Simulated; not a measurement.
# Superlattices: InGaAs2 by DFT and G0W0

How does the period move the gap in InGaAs2, and do the levels of theory agree on it?

Program: an electronic-structure code. Level of theory: LDA, HSE06 and G0W0, plane waves, PAW. Results are calculated unless marked as measured.

Report form: the programs' logs are mostly left out.

The structure was built from a prototype and need not be the compound's stable phase.

In doubt: masses and optical values from hybrid runs of this build are listed as unsure, which bears on the screening that GW takes from such a start.

### 1. The starting structure

Symmetry: P-4m2, No. 115, tetragonal system. Conventional cell: a = 4.108 Å, b = 4.108 Å, c = 5.834 Å, α = 90.00°, β = 90.00°, γ = 90.00°. In has 4 As at 2.59 Å nearest. Nearest to As lie 2 Ga at 2.45 Å and 2 In at 2.59 Å. Nearest to Ga lie 4 As at 2.45 Å. It derives from InAs. Farther neighbours are not listed.

Structure file:

```cif
data_structure
_symmetry_space_group_name_H-M 'P-4m2'
_symmetry_Int_Tables_number 115
_cell_length_a 4.1083
_cell_length_b 4.1083
_cell_length_c 5.8338
_cell_angle_alpha 90.000
_cell_angle_beta 90.000
_cell_angle_gamma 90.000
_cell_volume 98.46
loop_
_atom_site_label
_atom_site_type_symbol
_atom_site_symmetry_multiplicity
_atom_site_Wyckoff_symbol
_atom_site_fract_x
_atom_site_fract_y
_atom_site_fract_z
_atom_site_occupancy
In1 In 1 a 0.00000 0.00000 0.00000 1
As1 As 2 g 0.50000 0.00000 0.26999 1
Ga1 Ga 1 c 0.50000 0.50000 0.50000 1
```

The structure was relaxed with LDA. The default PAW set here is soft_2. Its files were made with PBE.

### 2. InGaAs2, (InAs)1(GaAs)1 along [001]: LDA

Levels along a band path, at the cheap level, show where the edges lie and whether the meshes to come will hold them.

This step: DFT, LDA, plane waves, PAW.

The input, input.yaml:

```yaml
crystal:
  lattice:
    - [4.1081355692, 0.0, 0.0]
    - [0.0, 4.1085203223, 0.0]
    - [0.0, 0.0, 5.8337611054]
  atoms:
    - { symbol: In, position: [0.0, 0.0, 0.1331577732] }
    - { symbol: As, position: [0.5, 0.0, 0.4031434299] }
    - { symbol: Ga, position: [0.5, 0.5, 0.6331651871] }
    - { symbol: As, position: [0.0, 0.5, 0.863202673] }
kpoints:
  mp_grid: { grid: [6, 6, 4] }
  band_path:
    path:
      - [[0.0, 0.0, 0.0], [0.5, 0.0, 0.0], [0.5, 0.5, 0.0], [0.0, 0.5, 0.0], [0.0, 0.0, 0.0], [0.0, 0.0, 0.5], [0.5, 0.0, 0.5], [0.5, 0.5, 0.5], [0.0, 0.5, 0.5], [0.0, 0.0, 0.5]]
      - [[0.5, 0.0, 0.0], [0.5, 0.0, 0.5]]
      - [[0.0, 0.5, 0.0], [0.0, 0.5, 0.5]]
      - [[0.5, 0.5, 0.0], [0.5, 0.5, 0.5]]
    npoints: 10
hamiltonian:
  xc: lda
scf:
  occupations: { method: fermi_dirac, width: 0.02 }
  n_extra_bands: 5
output:
  eigenvalues: true
  forces: true
  stress: true
  write_density: true
  write_potential: true
  elf: true
  volumetric_format: npy
```

Started as:

```bash
$ dft run input.yaml --threads 3 --pin off --max-ram 92160MiB --backend cuda --events-out ev --progress --plain --runs-dir out --devices 1 --max-vram 13GiB  # rebuilt from the run's record
```

It took 7.4 s on 1 × NVIDIA H100 80GB HBM3 (shared by 6 runs) with 3 threads of AMD EPYC 7R13 (Zen 3), shared host; peak memory 0.98 GiB; 11 s of CPU time.

This step gave:

```
pressure             : -0.006997 GPa
filled bands         : 28
gap                  : 5.98e-4 eV
valence top at       : Γ
conduction bottom at : Γ
least direct gap     : 5.98e-4 eV
```

At this level the bands touch or overlap.

### 3. InGaAs2, (InAs)1(GaAs)1 along [001]: G0W0

Now the one-shot GW correction: screening in the RPA, then the self-energy of the levels asked for.

This step: G0W0 on HSE06, plane waves, PAW.

The input, input.yaml:

```yaml
crystal:
  lattice:
    - [4.1081355692, 0.0, 0.0]
    - [0.0, 4.1085203223, 0.0]
    - [0.0, 0.0, 5.8337611054]
  atoms:
    - { symbol: In, position: [0.0, 0.0, 0.1331577732] }
    - { symbol: As, position: [0.5, 0.0, 0.4031434299] }
    - { symbol: Ga, position: [0.5, 0.5, 0.6331651871] }
    - { symbol: As, position: [0.0, 0.5, 0.863202673] }
kpoints:
  mp_grid: { grid: [4, 4, 4] }
hamiltonian:
  xc: hse06
scf:
  occupations: { method: fixed }
gw:
  n_empty_bands: 172
  ecut_chi: 84
  qp_bands: [v2, c2]
  qp_kpoints: band_edges
  screening: { model: contour_deformation }
```

Run time: 94 s. Hardware: 1 × NVIDIA H100 80GB HBM3 (shared by 6 runs) with 3 threads; peak memory 1.9 GiB; 1.9 min of CPU time.

This step gave:

```
bands summed                                 : 200
RPA ε∞ on this mesh (eigenvalues)            : 16.35, 21.10, 21.11
plane waves in the screening matrix          : 157
q-points in the mesh                         : 64
G0W0 gap on the mesh                         : 1.141 eV
k of the valence top                         : 0, 0, 0
k of the conduction bottom                   : 0, 0, 0
starting gap on the mesh                     : 0.9043 eV
Z at the valence top                         : 0.7731
Z at the conduction bottom                   : 0.7860
least direct G0W0 gap on the computed points : 1.141 eV
```

The gap on the mesh goes from 0.90 eV to 1.14 eV, a correction of +0.24 eV. Between the two edge states, bare exchange in place of the xc potential would open the gap by 4.94 eV, and correlation takes back 4.70 eV.

### 4. InGaAs2, (InAs)1(GaAs)1 along [001]: HSE06

HSE06 mixes in a quarter of exact exchange at short range. Exchange couples all pairs of k points, which makes a full band path dear, so levels are read on the mesh and at chosen points.

This step: DFT, HSE06, plane waves, PAW.

input.yaml, the sections that differ from step 3:

```yaml
scf:
  occupations: { method: fermi_dirac, width: 0.03 }
  n_extra_bands: 5
output:
  eigenvalues: true
# crystal, kpoints, hamiltonian: as in step 3
# gw: removed
```

Elapsed: 33 s, on 1 × NVIDIA H100 80GB HBM3 (shared by 6 runs) with 3 threads; peak memory 1.4 GiB.

This step gave:

- gap: 0.9043 eV
- valence top at: k = Γ
- conduction bottom at: k = Γ
- least direct gap: 0.9043 eV
- exact-exchange fraction: 0.25

The gap stands +0.90 eV against LDA.

### 5. InGaAs2, (InAs)2(GaAs)2 along [001]: LDA

This step: DFT, LDA, plane waves, PAW.

The input, input.yaml:

```yaml
crystal:
  lattice:
    - [4.1082578285, 0.0, 0.0]
    - [0.0, 4.1079980128, 0.0]
    - [0.0, 0.0, 11.675547253]
  atoms:
    - { symbol: In, position: [0.0, 0.0, 0.0657742334] }
    - { symbol: As, position: [0.5, 0.0, 0.1997424418] }
    - { symbol: In, position: [0.5, 0.5, 0.3337288769] }
    - { symbol: As, position: [0.0, 0.5, 0.4687799813] }
    - { symbol: Ga, position: [0.0, 0.0, 0.5836899621] }
    - { symbol: As, position: [0.5, 0.0, 0.6997539084] }
    - { symbol: Ga, position: [0.5, 0.5, 0.8158145863] }
    - { symbol: As, position: [0.0, 0.5, 0.9307231993] }
kpoints:
  mp_grid: { grid: [6, 6, 2] }
  band_path:
    path:
      - [[0.0, 0.0, 0.0], [0.5, 0.0, 0.0], [0.5, 0.5, 0.0], [0.0, 0.5, 0.0], [0.0, 0.0, 0.0], [0.0, 0.0, 0.5], [0.5, 0.0, 0.5], [0.5, 0.5, 0.5], [0.0, 0.5, 0.5], [0.0, 0.0, 0.5]]
      - [[0.5, 0.0, 0.0], [0.5, 0.0, 0.5]]
      - [[0.0, 0.5, 0.0], [0.0, 0.5, 0.5]]
      - [[0.5, 0.5, 0.0], [0.5, 0.5, 0.5]]
    npoints: 10
hamiltonian:
  xc: lda
scf:
  occupations: { method: fermi_dirac, width: 0.02 }
  n_extra_bands: 6
output:
  eigenvalues: true
  forces: true
  stress: true
  write_density: true
  write_potential: true
  elf: true
  volumetric_format: npy
```

Run time: 19 s. Hardware: 1 × NVIDIA H100 80GB HBM3 (shared by 6 runs) with 3 threads; peak memory 1.1 GiB; 43 s of CPU time.

Numbers from this step:

```
pressure             : -0.01237 GPa
gap                  : 3.36e-4 eV
valence top at       : Γ
conduction bottom at : Γ
least direct gap     : 3.36e-4 eV
```

At this level the bands touch or overlap.

Electronic bands along the path, in eV, zero at the top of the highest nominally filled band:

```
    point  band 53  band 54  band 55  band 56  band 57  band 58  band 59  band 60
        Γ    -1.51    -0.13    -0.12     0.00     0.00     1.19     1.32     2.11
  halfway    -1.49    -1.27    -1.26    -0.25     1.58     1.75     2.06     2.32
        X    -1.15    -1.14    -0.86    -0.81     0.70     0.72     2.52     2.53
  halfway    -2.36    -2.33    -1.89    -1.85     2.47     2.50     2.70     2.77
        S    -2.61    -2.60    -2.59    -2.59     1.30     1.31     1.71     1.71
  halfway    -2.36    -2.33    -1.89    -1.85     2.47     2.50     2.70     2.77
        Y    -1.15    -1.14    -0.86    -0.81     0.70     0.72     2.52     2.53
  halfway    -1.49    -1.27    -1.26    -0.25     1.58     1.75     2.06     2.32
        Γ    -1.51    -0.13    -0.12     0.00     0.00     1.19     1.32     2.11
  halfway    -1.15    -1.15    -0.17    -0.17     0.83     1.19     1.36     2.04
        Z    -0.79    -0.79    -0.45    -0.45     1.13     1.21     1.90     1.91
  halfway    -0.83    -0.80    -0.60    -0.46     0.99     1.22     1.83     2.43
        U    -1.54    -1.52    -0.86    -0.81     1.52     1.57     2.04     2.12
  halfway    -2.11    -2.04    -1.93    -1.84     1.86     1.90     2.26     2.29
        R    -2.89    -2.88    -2.88    -2.88     2.26     2.29     2.38     2.43
  halfway    -2.11    -2.04    -1.93    -1.84     1.86     1.90     2.26     2.29
        T    -1.54    -1.52    -0.86    -0.81     1.52     1.57     2.04     2.12
  halfway    -0.83    -0.80    -0.60    -0.46     0.99     1.22     1.83     2.43
        Z    -0.79    -0.79    -0.45    -0.45     1.13     1.21     1.90     1.91
jump to X    -1.15    -1.14    -0.86    -0.81     0.70     0.72     2.52     2.53
  halfway    -1.53    -1.52    -0.86    -0.81     1.08     1.08     2.37     2.39
        U    -1.54    -1.52    -0.86    -0.81     1.52     1.57     2.04     2.12
jump to Y    -1.15    -1.14    -0.86    -0.81     0.70     0.72     2.52     2.53
  halfway    -1.53    -1.52    -0.86    -0.81     1.08     1.08     2.37     2.39
        T    -1.54    -1.52    -0.86    -0.81     1.52     1.57     2.04     2.12
jump to S    -2.61    -2.60    -2.59    -2.59     1.30     1.31     1.71     1.71
```

Symmetry: P-4m2, No. 115, tetragonal system. Conventional cell: a = 4.108 Å, b = 4.108 Å, c = 11.676 Å, α = 90.00°, β = 90.00°, γ = 90.00°. Nearest to In lie 4 As at 2.58 to 2.59 Å. Nearest to As lie 4 In at 2.58 Å. As has 2 Ga at 2.45 Å and 2 In at 2.59 Å nearest. Nearest to Ga lie 4 As at 2.45 to 2.46 Å. Nearest to As lie 4 Ga at 2.46 Å. It derives from InAs. Farther neighbours are not listed.

The structure was relaxed with LDA.

### 6. InGaAs2, (InAs)2(GaAs)2 along [001]: G0W0

This step: G0W0 on HSE06, plane waves, PAW.

The input, input.yaml:

```yaml
crystal:
  lattice:
    - [4.1082578285, 0.0, 0.0]
    - [0.0, 4.1079980128, 0.0]
    - [0.0, 0.0, 11.675547253]
  atoms:
    - { symbol: In, position: [0.0, 0.0, 0.0657742334] }
    - { symbol: As, position: [0.5, 0.0, 0.1997424418] }
    - { symbol: In, position: [0.5, 0.5, 0.3337288769] }
    - { symbol: As, position: [0.0, 0.5, 0.4687799813] }
    - { symbol: Ga, position: [0.0, 0.0, 0.5836899621] }
    - { symbol: As, position: [0.5, 0.0, 0.6997539084] }
    - { symbol: Ga, position: [0.5, 0.5, 0.8158145863] }
    - { symbol: As, position: [0.0, 0.5, 0.9307231993] }
kpoints:
  mp_grid: { grid: [4, 4, 2] }
hamiltonian:
  xc: hse06
scf:
  occupations: { method: fixed }
gw:
  n_empty_bands: 344
  ecut_chi: 84
  qp_bands: [v2, c2]
  qp_kpoints: band_edges
  screening: { model: contour_deformation }
```

Elapsed: 2.3 min, on 1 × NVIDIA H100 80GB HBM3 (shared by 6 runs) with 3 threads; peak memory 2.8 GiB.

This step gave:

| Item | Value |
| --- | --- |
| bands summed | 400 |
| RPA ε∞ on this mesh (eigenvalues) | 16.78, 20.23, 20.24 |
| plane waves in the screening matrix | 325 |
| G0W0 gap on the mesh | 1.184 eV |
| k of the valence top | 0, 0, 0 |
| k of the conduction bottom | 0, 0, 0 |
| starting gap on the mesh | 0.9423 eV |
| least direct G0W0 gap on the computed points | 1.184 eV |

The gap on the mesh goes from 0.94 eV to 1.18 eV, a correction of +0.24 eV. Between the two edge states, bare exchange in place of the xc potential would open the gap by 4.96 eV, and correlation takes back 4.71 eV.

### 7. InGaAs2, (InAs)2(GaAs)2 along [001]: HSE06

This step: DFT, HSE06, plane waves, PAW.

Changes to input.yaml since step 6:

```diff
@@ -19,8 +19,9 @@
 scf:
-  occupations: { method: fixed }
-gw:
-  n_empty_bands: 344
-  ecut_chi: 84
-  qp_bands: [v2, c2]
-  qp_kpoints: band_edges
-  screening: { model: contour_deformation }
+  occupations: { method: fermi_dirac, width: 0.03 }
+  n_extra_bands: 6
+output:
+  eigenvalues: true
+  write_density: true
+  write_potential: true
+  elf: true
+  volumetric_format: npy
```

It took 54 s on 1 × NVIDIA H100 80GB HBM3 (shared by 6 runs) with 3 threads; peak memory 1.6 GiB.

Numbers from this step:

- gap: 0.9423 eV
- valence top at: k = Γ
- conduction bottom at: k = Γ
- least direct gap: 0.9423 eV

The gap stands +0.94 eV against LDA.

### 8. InGaAs2, (InAs)3(GaAs)3 along [001]: LDA

This step: DFT, LDA, plane waves, PAW.

The input, input.yaml:

```yaml
crystal:
  lattice:
    - [4.1082539928, 0.0, 0.0]
    - [0.0, 4.108179302, 0.0]
    - [0.0, 0.0, 17.5039159072]
  atoms:
    - { symbol: In, position: [0.0, 0.0, 0.04318077] }
    - { symbol: As, position: [0.5, 0.0, 0.1325275077] }
    - { symbol: In, position: [0.5, 0.5, 0.2219465809] }
    - { symbol: As, position: [0.0, 0.5, 0.3113628451] }
    - { symbol: In, position: [0.0, 0.0, 0.4007120461] }
    - { symbol: As, position: [0.5, 0.0, 0.4907468526] }
    - { symbol: Ga, position: [0.5, 0.5, 0.5673310134] }
    - { symbol: As, position: [0.0, 0.5, 0.6446773956] }
    - { symbol: Ga, position: [0.0, 0.0, 0.7219454976] }
    - { symbol: As, position: [0.5, 0.0, 0.7992115873] }
    - { symbol: Ga, position: [0.5, 0.5, 0.8765604187] }
    - { symbol: As, position: [0.0, 0.5, 0.9531428006] }
kpoints:
  mp_grid: { grid: [6, 6, 2] }
  band_path:
    path:
      - [[0.0, 0.0, 0.0], [0.5, 0.0, 0.0], [0.5, 0.5, 0.0], [0.0, 0.5, 0.0], [0.0, 0.0, 0.0], [0.0, 0.0, 0.5], [0.5, 0.0, 0.5], [0.5, 0.5, 0.5], [0.0, 0.5, 0.5], [0.0, 0.0, 0.5]]
      - [[0.5, 0.0, 0.0], [0.5, 0.0, 0.5]]
      - [[0.0, 0.5, 0.0], [0.0, 0.5, 0.5]]
      - [[0.5, 0.5, 0.0], [0.5, 0.5, 0.5]]
    npoints: 10
hamiltonian:
  xc: lda
scf:
  occupations: { method: fermi_dirac, width: 0.02 }
  n_extra_bands: 8
output:
  eigenvalues: true
  forces: true
  stress: true
  write_density: true
  write_potential: true
  elf: true
  volumetric_format: npy
```

Wall time 18 s (1 × NVIDIA H100 80GB HBM3 (shared by 6 runs) with 3 threads); peak memory 1.3 GiB; 45 s of CPU time.

This step gave:

```
pressure             : -0.004803 GPa
gap                  : 1.59e-4 eV
valence top at       : Γ
conduction bottom at : Γ
least direct gap     : 1.59e-4 eV
```

At this level the bands touch or overlap.

Electronic bands along the path, in eV, zero at the top of the highest nominally filled band:

```
    point  band 81  band 82  band 83  band 84  band 85  band 86  band 87  band 88
        Γ    -0.91    -0.13    -0.12     0.00     0.00     1.07     1.09     1.60
  halfway    -0.87    -0.82    -0.82    -0.23     1.21     1.24     1.56     1.91
        X    -1.51    -0.87    -0.82    -0.82     1.11     1.28     1.35     1.56
  halfway    -1.97    -1.95    -1.89    -1.85     2.05     2.06     2.39     2.43
        S    -2.66    -2.61    -2.61    -2.55     1.30     1.30     1.64     1.77
  halfway    -1.97    -1.95    -1.89    -1.85     2.05     2.06     2.39     2.43
        Y    -1.51    -0.87    -0.82    -0.82     1.11     1.28     1.35     1.56
  halfway    -0.87    -0.82    -0.82    -0.23     1.21     1.24     1.56     1.91
        Γ    -0.91    -0.13    -0.12     0.00     0.00     1.07     1.09     1.60
  halfway    -0.66    -0.66    -0.07    -0.07     0.55     1.07     1.09     1.58
        Z    -0.46    -0.46    -0.19    -0.19     1.07     1.07     1.12     1.23
  halfway    -0.97    -0.79    -0.61    -0.29     1.22     1.40     1.60     1.82
        U    -1.14    -0.87    -0.82    -0.82     0.63     0.79     1.88     2.16
  halfway    -2.12    -2.06    -1.89    -1.88     2.01     2.04     2.09     2.13
        R    -2.80    -2.79    -2.79    -2.73     1.73     1.73     1.85     1.85
  halfway    -2.12    -2.06    -1.89    -1.88     2.01     2.04     2.09     2.13
        T    -1.14    -0.87    -0.82    -0.82     0.63     0.79     1.88     2.16
  halfway    -0.97    -0.79    -0.61    -0.29     1.22     1.40     1.60     1.82
        Z    -0.46    -0.46    -0.19    -0.19     1.07     1.07     1.12     1.23
jump to X    -1.51    -0.87    -0.82    -0.82     1.11     1.28     1.35     1.56
  halfway    -1.33    -0.87    -0.82    -0.82     0.81     0.97     1.66     1.90
        U    -1.14    -0.87    -0.82    -0.82     0.63     0.79     1.88     2.16
jump to Y    -1.51    -0.87    -0.82    -0.82     1.11     1.28     1.35     1.56
  halfway    -1.33    -0.87    -0.82    -0.82     0.81     0.97     1.66     1.90
        T    -1.14    -0.87    -0.82    -0.82     0.63     0.79     1.88     2.16
jump to S    -2.66    -2.61    -2.61    -2.55     1.30     1.30     1.64     1.77
```

The cell holds 12 atoms: 3 In, 6 As and 3 Ga. Its edges and angles: a = 4.108 Å, b = 4.108 Å, c = 17.504 Å, α = 90.0°, β = 90.0°, γ = 90.0°. It derives from InAs. Regions: InAs, 6 atoms (3 In and 3 As); GaAs, 6 atoms (3 Ga and 3 As). The structure's axis is c.

The structure was relaxed with LDA.

### 9. InGaAs2, (InAs)3(GaAs)3 along [001]: G0W0

This step: G0W0 on HSE06, plane waves, PAW.

The input, input.yaml:

```yaml
crystal:
  lattice:
    - [4.1082539928, 0.0, 0.0]
    - [0.0, 4.108179302, 0.0]
    - [0.0, 0.0, 17.5039159072]
  atoms:
    - { symbol: In, position: [0.0, 0.0, 0.04318077] }
    - { symbol: As, position: [0.5, 0.0, 0.1325275077] }
    - { symbol: In, position: [0.5, 0.5, 0.2219465809] }
    - { symbol: As, position: [0.0, 0.5, 0.3113628451] }
    - { symbol: In, position: [0.0, 0.0, 0.4007120461] }
    - { symbol: As, position: [0.5, 0.0, 0.4907468526] }
    - { symbol: Ga, position: [0.5, 0.5, 0.5673310134] }
    - { symbol: As, position: [0.0, 0.5, 0.6446773956] }
    - { symbol: Ga, position: [0.0, 0.0, 0.7219454976] }
    - { symbol: As, position: [0.5, 0.0, 0.7992115873] }
    - { symbol: Ga, position: [0.5, 0.5, 0.8765604187] }
    - { symbol: As, position: [0.0, 0.5, 0.9531428006] }
kpoints:
  mp_grid: { grid: [4, 4, 2] }
hamiltonian:
  xc: hse06
scf:
  occupations: { method: fixed }
gw:
  n_empty_bands: 516
  ecut_chi: 84
  qp_bands: [v4, c4]
  qp_kpoints: band_edges
  screening: { model: contour_deformation }
```

It took 5.2 min on 1 × NVIDIA H100 80GB HBM3 (shared by 6 runs) with 3 threads; peak memory 4.6 GiB.

Numbers from this step:

```
bands summed                                 : 600
RPA ε∞ on this mesh (eigenvalues)            : 13.54, 16.96, 16.97
plane waves in the screening matrix          : 495
G0W0 gap on the mesh                         : 1.201 eV
k of the valence top                         : 0, 0, 0
k of the conduction bottom                   : 0, 0, 0
starting gap on the mesh                     : 0.9413 eV
least direct G0W0 gap on the computed points : 1.201 eV
```

The gap on the mesh goes from 0.94 eV to 1.20 eV, a correction of +0.26 eV. Between the two edge states, bare exchange in place of the xc potential would open the gap by 4.73 eV, and correlation takes back 4.47 eV.

### 10. InGaAs2, (InAs)3(GaAs)3 along [001]: HSE06

This step: DFT, HSE06, plane waves, PAW.

Changes to input.yaml since step 9:

```diff
@@ -23,8 +23,5 @@
 scf:
-  occupations: { method: fixed }
-gw:
-  n_empty_bands: 516
-  ecut_chi: 84
-  qp_bands: [v4, c4]
-  qp_kpoints: band_edges
-  screening: { model: contour_deformation }
+  occupations: { method: fermi_dirac, width: 0.03 }
+  n_extra_bands: 8
+output:
+  eigenvalues: true
```

The job ended after 43 s (1 × NVIDIA H100 80GB HBM3 (shared by 6 runs) with 3 threads; peak memory 2.2 GiB; 73 s of CPU time).

This step gave:

| Property | Result |
| --- | --- |
| gap | 0.9413 eV |
| valence top at | k = Γ |
| conduction bottom at | k = Γ |
| least direct gap | 0.9413 eV |

The gap stands +0.94 eV against LDA.

[end of part 1 of 2]

[Paths, hosts, dates, memory and timing lines, banners, echoed tables and standing remarks are left out of the program output.]

[Logs are printed without paths, hosts, clocks, repeated set-up lines and the standing remarks that a program may print on its own settings, such as how far it seeks lower states.]

[Runs of the session that timed out or met a known fault of the program may be left out.]

[Cells called generated may have been cut or substituted from an entry of the Crystallography Open Database or the Materials Project.]

[Hosts, paths, dates, database ids (printed as entryN), source tags and the programs' standing remarks are cut or masked in the printed files.]
